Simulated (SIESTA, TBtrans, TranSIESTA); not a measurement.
**5 layers of Rh in Cu(111), on the host's in-plane sites (relaxed at zero bias, lead layers held): electron transport**

A study of how the conductance of 5 layers of Rh in Cu(111), on the host's in-plane sites (relaxed at zero bias, lead layers held) changes with the level of theory. The current runs along the third cell vector; the first and last atoms are layers of the leads.

Main program and level: SIESTA 5.4.2, TranSIESTA 5.4.2 and TBtrans 5.4.2; PBE, numerical atomic orbitals (DZP), PseudoDojo norm-conserving files converted to PSML; other levels are named step by step, in the first sound run; inputs show where later runs differ.

In doubt: a PseudoDojo file used here is known to give poor structures and forces, which bears on pressures, cells, forces and phonons.

### 1. Starting point

The cell holds 18 atoms: 13 Cu and 5 Rh. Its edges and angles: a = 2.574 Å, b = 2.574 Å, c = 39.561 Å, α = 90.0°, β = 90.0°, γ = 60.0°. Regions: left electrode layer, 3 atoms (3 Cu); scattering region, 12 atoms (7 Cu and 5 Rh); right electrode layer, 3 atoms (3 Cu). The structure's axis is c.

### 2. Relaxing the channel

The cell was put together by a script, and a conductance hangs on how the channel binds, so the channel relaxes first, in a cell of fixed length. The input lists the atoms that are held; the electrode layers are among them, since they must match the electrode run.

RELAX.fdf

```
SystemLabel RELAX
NumberOfAtoms 18
NumberOfSpecies 2
%block ChemicalSpeciesLabel
  1 29 Cu
  2 45 Rh
%endblock ChemicalSpeciesLabel
LatticeConstant 1.0 Ang
%block LatticeVectors
  2.573869 0.000000 0.000000
  1.286934 2.229036 0.000000
  0.000000 0.000000 39.560821
%endblock LatticeVectors
AtomicCoordinatesFormat Ang
%block AtomicCoordinatesAndAtomicSpecies
  0.000000 0.000000 1.050777 1
  1.286934 0.743012 3.152332 1
  2.573869 1.486024 5.253887 1
  0.000000 0.000000 7.355442 1
  1.286934 0.743012 9.456997 1
  2.573869 1.486024 11.558552 1
  0.000000 0.000000 13.833391 2
  1.286934 0.743012 16.281512 2
  2.573869 1.486024 18.729633 2
  0.000000 0.000000 21.177754 2
  1.286934 0.743012 23.625876 2
  2.573869 1.486024 25.900714 1
  0.000000 0.000000 28.002269 1
  1.286934 0.743012 30.103824 1
  2.573869 1.486024 32.205379 1
  0.000000 0.000000 34.306934 1
  1.286934 0.743012 36.408489 1
  2.573869 1.486024 38.510044 1
%endblock AtomicCoordinatesAndAtomicSpecies
XC.Functional GGA
XC.Authors PBE
PAO.BasisSize DZP
PAO.EnergyShift 0.01 Ry
PAO.SplitNorm 0.15
Mesh.Cutoff 250 Ry
ElectronicTemperature 800 K
Spin non-polarized
MaxSCFIterations 70
SCF.MustConverge true
SCF.DM.Tolerance 0.001
SCF.H.Tolerance 0.01 eV
SCF.Mixer.Method Pulay
SCF.Mixer.Weight 0.05
SCF.Mixer.History 10
WriteMullikenPop 1
%block kgrid.MonkhorstPack
  6 0 0 0.0
  0 6 0 0.0
  0 0 2 0.0
%endblock kgrid.MonkhorstPack
Diag.ParallelOverK true
MD.TypeOfRun Broyden
MD.Steps 16
MD.MaxForceTol 0.08 eV/Ang
MD.MaxDispl 0.15 Ang
Geometry.Must.Converge false
WriteForces true
WriteMDXmol true
%block Geometry.Constraints
  atom [1 -- 3]
  atom [16 -- 18]
%endblock Geometry.Constraints
```

Started as:

```bash
OMP_NUM_THREADS=1 mpirun -n 4 siesta RELAX.fdf > relax.out
```

Log:

```text
[set-up: chosen lines alone; mixer, timer, moment and ruler lines and repeats of a warning are left out throughout]
                           *  WELCOME TO SIESTA  *
reinit: Reading from file RELAX.fdf
reinit: System Label: RELAX
Semicore shell(s) with  8 electrons included in the valence for Cu
Semicore shell(s) with  8 electrons included in the valence for Rh
%block PAO.Basis                 # Define Basis set
# WARNING: This information might be incomplete!
Cu                    5                    # Species label, number of l-shells
 n=3   0   1                         # n, l, Nzeta
   2.152
   1.000
 n=4   0   2                         # n, l, Nzeta
   6.292      4.520
   1.000      1.000
 n=3   1   1                         # n, l, Nzeta
   2.384
   1.000
 n=4   1   1                         # n, l, Nzeta
   6.292
   1.000
 n=3   2   2                         # n, l, Nzeta
   4.057      2.474
   1.000      1.000
Rh                    5                    # Species label, number of l-shells
 n=4   0   1                         # n, l, Nzeta
   2.635
   1.000
 n=5   0   2                         # n, l, Nzeta
   7.297      5.403
   1.000      1.000
 n=4   1   1                         # n, l, Nzeta
   2.985
   1.000
 n=5   1   1                         # n, l, Nzeta
   7.297
   1.000
 n=4   2   2                         # n, l, Nzeta
   4.772      3.173
   1.000      1.000
%endblock PAO.Basis
siesta: System type = bulk
initatomlists: Number of atoms, orbitals, and projectors:     18   342   324
redata: Spin configuration                          = none
redata: Mesh Cutoff                                 =   250.0000 Ry
redata: Max. number of SCF Iter                     =       70
Total number of electrons:   332.000000
siesta: k-grid: Number of k-points = 46
  [ 1 -- 3 ]
  [ 16 -- 18 ]
                        Begin Broyden opt. move =      0
Attempting to read DM from file... Failed...
InitMesh: MESH = 24 x 24 x 384 = 221184
InitMesh: Mesh cutoff (required, used) =   250.000   260.396 Ry
[...]
iscf     Eharris(eV)        E_KS(eV)     FreeEng(eV)     dDmax    Ef(eV) dHmax(eV)
   scf:    1   -56474.198063   -74191.869239   -74192.434441  2.128630  3.179838**********
   scf:    2  1605712.026694   438523.011315   438522.954214128.319891  2.238341**********
   scf:    3  -201601.854368   -61005.513730   -61005.686288128.727053  3.923049**********
   scf:    4   -88694.518215   -80084.410891   -80084.568035  2.970102  2.023690605.921944
   scf:    5   -83793.319681   -82716.266140   -82716.547306  0.725065  1.237164184.182728
   scf:    6   -71653.560165   -79694.380442   -79694.775308  0.584107  0.163545679.459031
   scf:    7   -79824.206909   -79775.447715   -79775.857621  0.065451  0.131784673.800777
   scf:    8   -80064.128166   -79921.883512   -79922.307142  0.032337  0.092766658.454647
   scf:    9   -76347.676730   -81939.549952   -81939.745077  0.850293 -0.668808397.735885
   scf:   10   -82700.860867   -82347.718217   -82347.914461  0.106674 -0.835549307.072745
   scf:   11   -80413.361644   -82471.796917   -82472.064229  0.347636 -1.713178277.823739
   scf:   12   -82925.320021   -82982.737597   -82982.946341  0.326677 -1.350192 53.213747
[... 254 or more further cycles, with the geometry moves between them ...]
   scf:   10   -82994.560517   -83000.977348   -83001.205664  0.015245 -1.666248 36.688998
   scf:   11   -83012.067630   -83007.673396   -83007.907794  0.016884 -1.681721 18.104837
   scf:   12   -83008.846926   -83009.704050   -83009.945605  0.020972 -1.698014  3.129202
   scf:   13   -83009.766191   -83009.738374   -83009.979627  0.000902 -1.697378  2.177181
   scf:   14   -83009.697377   -83009.757470   -83009.997566  0.003078 -1.694946  1.314240
   scf:   15   -83009.772716   -83009.767184   -83010.007535  0.000779 -1.695511  0.540733
   scf:   16   -83009.769692   -83009.768903   -83010.009362  0.000806 -1.695819  0.172895
   scf:   17   -83009.768715   -83009.769026   -83010.009547  0.000552 -1.696009  0.085151
   scf:   18   -83009.769154   -83009.769100   -83010.009590  0.000347 -1.696005  0.028482
   scf:   19   -83009.769104   -83009.769103   -83010.009590  0.000174 -1.696033  0.032501
   scf:   20   -83009.769125   -83009.769115   -83010.009596  0.000046 -1.696033  0.013531
   scf:   21   -83009.769120   -83009.769118   -83010.009598  0.000045 -1.696044  0.005193
SCF Convergence by DM+H criterion
max |DM_out - DM_in|         :     0.0000445272
max |H_out - H_in|      (eV) :     0.0051932247
SCF cycle converged after 21 iterations
[...]
siesta: E_KS(eV) =           -83009.7691
[...]
Max    0.074670    constrained
[...]
outcoor: Relaxed atomic coordinates (Ang):
[...]
siesta: Final energy (eV):
siesta:  Band Struct. =  -11710.854261
siesta:       Kinetic =   36027.945488
siesta:       Hartree =   32849.214229
siesta:         Edftu =       0.000000
siesta:       Eso     =       0.000000
siesta:    Ext. field =       0.000000
siesta:         Exch. =  -10250.468418
siesta:         Corr. =    -569.433867
siesta:     Bulk bias =       0.000000
siesta:   Exch.-corr. =  -10819.902285
siesta:  Ion-electron = -102775.496813
siesta:       Ion-ion =  -38291.529736
siesta:       Ekinion =       0.000000
siesta: D3 dispersion =       0.000000
siesta:         Total =  -83009.769118
siesta:         Fermi =      -1.696044
siesta: Atomic forces (eV/Ang):
siesta:      1    0.000000    0.000000   -0.000174
siesta:      2    0.000002    0.000001   -0.000493
siesta:      3   -0.000016   -0.000002    0.179312
siesta:      4    0.000003    0.000002    0.001971
siesta:      5    0.000016    0.000009    0.029955
siesta:      6    0.000122    0.000070    0.024918
siesta:      7    0.000657    0.000396    0.018804
siesta:      8    0.000874    0.000416    0.037332
siesta:      9   -0.000204   -0.000134    0.003943
siesta:     10    0.000306    0.000159   -0.059099
siesta:     11    0.000215    0.000158   -0.004600
siesta:     12    0.000209    0.000122   -0.020234
siesta:     13    0.000028    0.000016   -0.027793
siesta:     14   -0.000002   -0.000002   -0.049102
siesta:     15    0.000005    0.000003   -0.074670
siesta:     16    0.000001    0.000001   -0.062072
siesta:     17    0.000000   -0.000001    0.001889
siesta:     18   -0.000002   -0.000000    0.001604
siesta: ----------------------------------------
siesta:    Tot    0.002214    0.001215    0.001487
[...]
WARNING: BASIS_ENTHALPY and BASIS_HARRIS_ENTHALPY files are deprecated. They will be removed in future releases.
[...]
Mulliken Atomic Populations:
Atom #   charge [q] valence [e]  Species
     1     0.000051   18.999949  Cu
     2    -0.006528   19.006528  Cu
     3    -0.001582   19.001582  Cu
     4     0.002102   18.997898  Cu
     5     0.006286   18.993714  Cu
     6    -0.039632   19.039632  Cu
     7     0.027576   16.972424  Rh
     8     0.009374   16.990626  Rh
     9     0.004244   16.995756  Rh
    10     0.009488   16.990512  Rh
    11     0.027216   16.972784  Rh
    12    -0.039518   19.039518  Cu
    13     0.008224   18.991776  Cu
    14    -0.001260   19.001260  Cu
    15    -0.002158   19.002158  Cu
    16    -0.002589   19.002589  Cu
    17    -0.001804   19.001804  Cu
    18     0.000509   18.999491  Cu
--------------------
 Total     0.000000
[...]
Job completed
Job completed
```

The job ended after 13 min (4 MPI ranks of Arm Neoverse V1, shared host; peak memory 0.95 GiB).

Step by step:

```csv
step,energy less that of the first step (eV)
1,0.0000
2,-0.0171
3,-0.1254
4,-0.1387
5,-0.2391
6,-0.2481
7,-0.2580
8,-0.2747
9,-0.2938
10,-0.2924
11,-0.3026
```

The atoms that moved most (Å):

```csv
atom,dx,dy,dz,length
Cu12,0.000,0.000,-0.285,0.285
Cu6,0.000,0.000,0.283,0.283
Rh11,0.000,0.000,-0.267,0.267
Rh7,0.000,0.000,0.267,0.267
Cu13,0.000,0.000,-0.181,0.181
Cu5,0.000,0.000,0.179,0.179
Rh8,0.000,0.000,0.131,0.131
Rh10,0.000,0.000,-0.129,0.129
```

The relaxed structure:

```xyz
18
Lattice="2.5739 0.0000 0.0000 1.2869 2.2290 0.0000 0.0000 0.0000 39.5608" Properties=species:S:1:pos:R:3 pbc="T T T"
Cu    0.0000    0.0000    1.0508
Cu    1.2869    0.7430    3.1523
Cu    2.5739    1.4860    5.2539
Cu    0.0000    0.0000    7.4348
Cu    1.2869    0.7430    9.6364
Cu    2.5739    1.4860   11.8417
Rh    0.0004    0.0002   14.0999
Rh    1.2868    0.7430   16.4125
Rh    2.5739    1.4860   18.7301
Rh    0.0000    0.0000   21.0488
Rh    1.2871    0.7431   23.3588
Cu    2.5738    1.4860   25.6157
Cu    0.0000    0.0000   27.8212
Cu    1.2869    0.7430   30.0225
Cu    2.5739    1.4860   32.1803
Cu    0.0000    0.0000   34.3069
Cu    1.2869    0.7430   36.4085
Cu    2.5739    1.4860   38.5100
```

This step gave:

* free energy: -83010.0096 eV
* Fermi energy: -1.696 eV
* orbitals: 342
* largest force component on a free atom: 0.07467 eV/Å
* geometry steps: 12

The path lists 11 of the run's 12 geometries; the energy of the last one is missing from the table. From the first geometry to the last the energy changes by -0.301 eV.

### 3. One principal layer of the lead

This step: PBE, numerical atomic orbitals (DZP), PseudoDojo norm-conserving files converted to PSML; periodic bulk run (SIESTA 5.4.2).

System of this step: principal layer of the lead. Symmetry: Fm-3m, No. 225, cubic system. The conventional cell has a = 3.640 Å, b = 3.640 Å, c = 3.640 Å, α = 90.00°, β = 90.00°, γ = 90.00°. Nearest to Cu lie 12 Cu at 2.57 Å.

The half-infinite leads enter through self-energies, which come from the Hamiltonian of one bulk principal layer. This run also gives the lead's Fermi level, to which the junction is matched.

ELEC.fdf

```
SystemLabel ELEC
NumberOfAtoms 3
NumberOfSpecies 2
%block ChemicalSpeciesLabel
  1 29 Cu
  2 45 Rh
%endblock ChemicalSpeciesLabel
LatticeConstant 1.0 Ang
%block LatticeVectors
  2.573869 0.000000 0.000000
  1.286934 2.229036 0.000000
  0.000000 0.000000 6.304665
%endblock LatticeVectors
AtomicCoordinatesFormat Ang
%block AtomicCoordinatesAndAtomicSpecies
  0.000000 0.000000 1.050777 1
  1.286934 0.743012 3.152332 1
  2.573869 1.486024 5.253887 1
%endblock AtomicCoordinatesAndAtomicSpecies
XC.Functional GGA
XC.Authors PBE
PAO.BasisSize DZP
PAO.EnergyShift 0.01 Ry
PAO.SplitNorm 0.15
Mesh.Cutoff 300 Ry
ElectronicTemperature 300 K
Spin non-polarized
MaxSCFIterations 200
SCF.MustConverge true
SCF.DM.Tolerance 0.0001
SCF.H.Tolerance 0.001 eV
SCF.Mixer.Method Pulay
SCF.Mixer.Weight 0.05
SCF.Mixer.History 10
WriteMullikenPop 1
%block kgrid.MonkhorstPack
  10 0 0 0.0
  0 10 0 0.0
  0 0 16 0.0
%endblock kgrid.MonkhorstPack
Diag.ParallelOverK true
TS.HS.Save true
TS.DE.Save true
```

Started as:

```bash
OMP_NUM_THREADS=1 mpirun -n 4 siesta ELEC.fdf > dzp.lead.out
```

Log:

```text
[set-up: chosen lines alone; mixer, timer, moment and ruler lines and repeats of a warning are left out throughout]
                           *  WELCOME TO SIESTA  *
reinit: Reading from file ELEC.fdf
reinit: System Label: ELEC
Semicore shell(s) with  8 electrons included in the valence for Cu
Semicore shell(s) with  8 electrons included in the valence for Rh
%block PAO.Basis                 # Define Basis set
# WARNING: This information might be incomplete!
Cu                    5                    # Species label, number of l-shells
 n=3   0   1                         # n, l, Nzeta
   2.152
   1.000
 n=4   0   2                         # n, l, Nzeta
   6.292      4.520
   1.000      1.000
 n=3   1   1                         # n, l, Nzeta
   2.384
   1.000
 n=4   1   1                         # n, l, Nzeta
   6.292
   1.000
 n=3   2   2                         # n, l, Nzeta
   4.057      2.474
   1.000      1.000
Rh                    5                    # Species label, number of l-shells
 n=4   0   1                         # n, l, Nzeta
   2.635
   1.000
 n=5   0   2                         # n, l, Nzeta
   7.297      5.403
   1.000      1.000
 n=4   1   1                         # n, l, Nzeta
   2.985
   1.000
 n=5   1   1                         # n, l, Nzeta
   7.297
   1.000
 n=4   2   2                         # n, l, Nzeta
   4.772      3.173
   1.000      1.000
%endblock PAO.Basis
siesta: System type = bulk
initatomlists: Number of atoms, orbitals, and projectors:      3    57    54
redata: Spin configuration                          = none
redata: Mesh Cutoff                                 =   300.0000 Ry
redata: Max. number of SCF Iter                     =      200
Total number of electrons:    57.000000
siesta: k-grid: Number of k-points = 860
Attempting to read DM from file... Failed...
InitMesh: MESH = 24 x 24 x 72 = 41472
InitMesh: Mesh cutoff (required, used) =   300.000   320.398 Ry
[...]
iscf     Eharris(eV)        E_KS(eV)     FreeEng(eV)     dDmax    Ef(eV) dHmax(eV)
   scf:    1   -15344.131937   -15433.377579   -15433.385290  1.852031  3.752233 26.736284
   scf:    2   -15457.492676   -15445.823510   -15445.830769  0.358534  2.918923 22.424273
   scf:    3   -15483.107431   -15474.978180   -15474.980257  1.241837 -0.849146  0.224823
   scf:    4   -15474.995008   -15474.990156   -15474.992374  0.023111 -0.817094  0.262112
   scf:    5   -15474.980132   -15474.987189   -15474.989606  0.070566 -0.986134  0.273293
   scf:    6   -15474.995264   -15474.992288   -15474.994626  0.016340 -0.992355  0.074581
   scf:    7   -15474.987157   -15474.990872   -15474.993134  0.008142 -1.040005  0.177979
   scf:    8   -15474.993247   -15474.992580   -15474.994893  0.005737 -1.014231  0.011071
mix: Pulay -- inversion failed, > SVD [rank/size] 4 / 7
   scf:    9   -15474.992582   -15474.992583   -15474.994900  0.000868 -1.014512  0.002954
   scf:   10   -15474.992583   -15474.992583   -15474.994900  0.000024 -1.014362  0.002208
   scf:   11   -15474.992583   -15474.992583   -15474.994900  0.000024 -1.014256  0.002043
   scf:   12   -15474.992583   -15474.992583   -15474.994900  0.000310 -1.012719  0.000623
   scf:   13   -15474.992583   -15474.992584   -15474.994899  0.000277 -1.013174  0.003967
   scf:   14   -15474.992583   -15474.992583   -15474.994900  0.000167 -1.012782  0.000613
   scf:   15   -15474.992583   -15474.992583   -15474.994900  0.000033 -1.012716  0.000002
SCF Convergence by DM+H criterion
max |DM_out - DM_in|         :     0.0000325302
max |H_out - H_in|      (eV) :     0.0000022302
SCF cycle converged after 15 iterations
[...]
siesta: E_KS(eV) =           -15474.9926
[...]
Max    0.000018    constrained
[...]
siesta: Final energy (eV):
siesta:  Band Struct. =   -2094.296909
siesta:       Kinetic =    7095.382599
siesta:       Hartree =    4651.602925
siesta:         Edftu =       0.000000
siesta:       Eso     =       0.000000
siesta:    Ext. field =       0.000000
siesta:         Exch. =   -1806.920002
siesta:         Corr. =     -95.827488
siesta:     Bulk bias =       0.000000
siesta:   Exch.-corr. =   -1902.747491
siesta:  Ion-electron =  -16525.326271
siesta:       Ion-ion =   -8793.904346
siesta:       Ekinion =       0.000000
siesta: D3 dispersion =       0.000000
siesta:         Total =  -15474.992583
siesta:         Fermi =      -1.012716
[...]
WARNING: BASIS_ENTHALPY and BASIS_HARRIS_ENTHALPY files are deprecated. They will be removed in future releases.
[...]
Mulliken Atomic Populations:
Atom #   charge [q] valence [e]  Species
     1    -0.000000   19.000000  Cu
     2     0.000000   19.000000  Cu
     3    -0.000000   19.000000  Cu
--------------------
 Total    -0.000000
[...]
Job completed
Job completed
```

It took 15 s on 4 MPI ranks; peak memory 0.66 GiB.

This step gave:

- free energy: -15474.9949 eV
- Fermi energy: -1.013 eV
- orbitals: 57
- largest coupling past the next principal layer: 0 eV

SIESTA lists orbital radii in bohr. The longest on the lead's atoms, 6.29 bohr, is 3.33 Å, so two such orbitals overlap up to 6.66 Å; the nearest atoms of layers two apart are 8.54 Å apart. The projectors of the pseudopotentials let the Hamiltonian reach a little farther than the overlap.

A principal layer may touch only the next one. The stored Hamiltonian has no element past the next layer.

(Continued in part 2 of 4.)

[Logs are printed without paths, hosts, clocks, repeated set-up lines and the standing remarks that a program may print on its own settings, such as how far it seeks lower states.]

[Hosts, paths, dates, database ids (printed as entryN), source tags and the programs' standing remarks are cut or masked in the printed files.]

[The hand estimate by Mott's formula is printed only where it lies within 25 % of the full integral.]
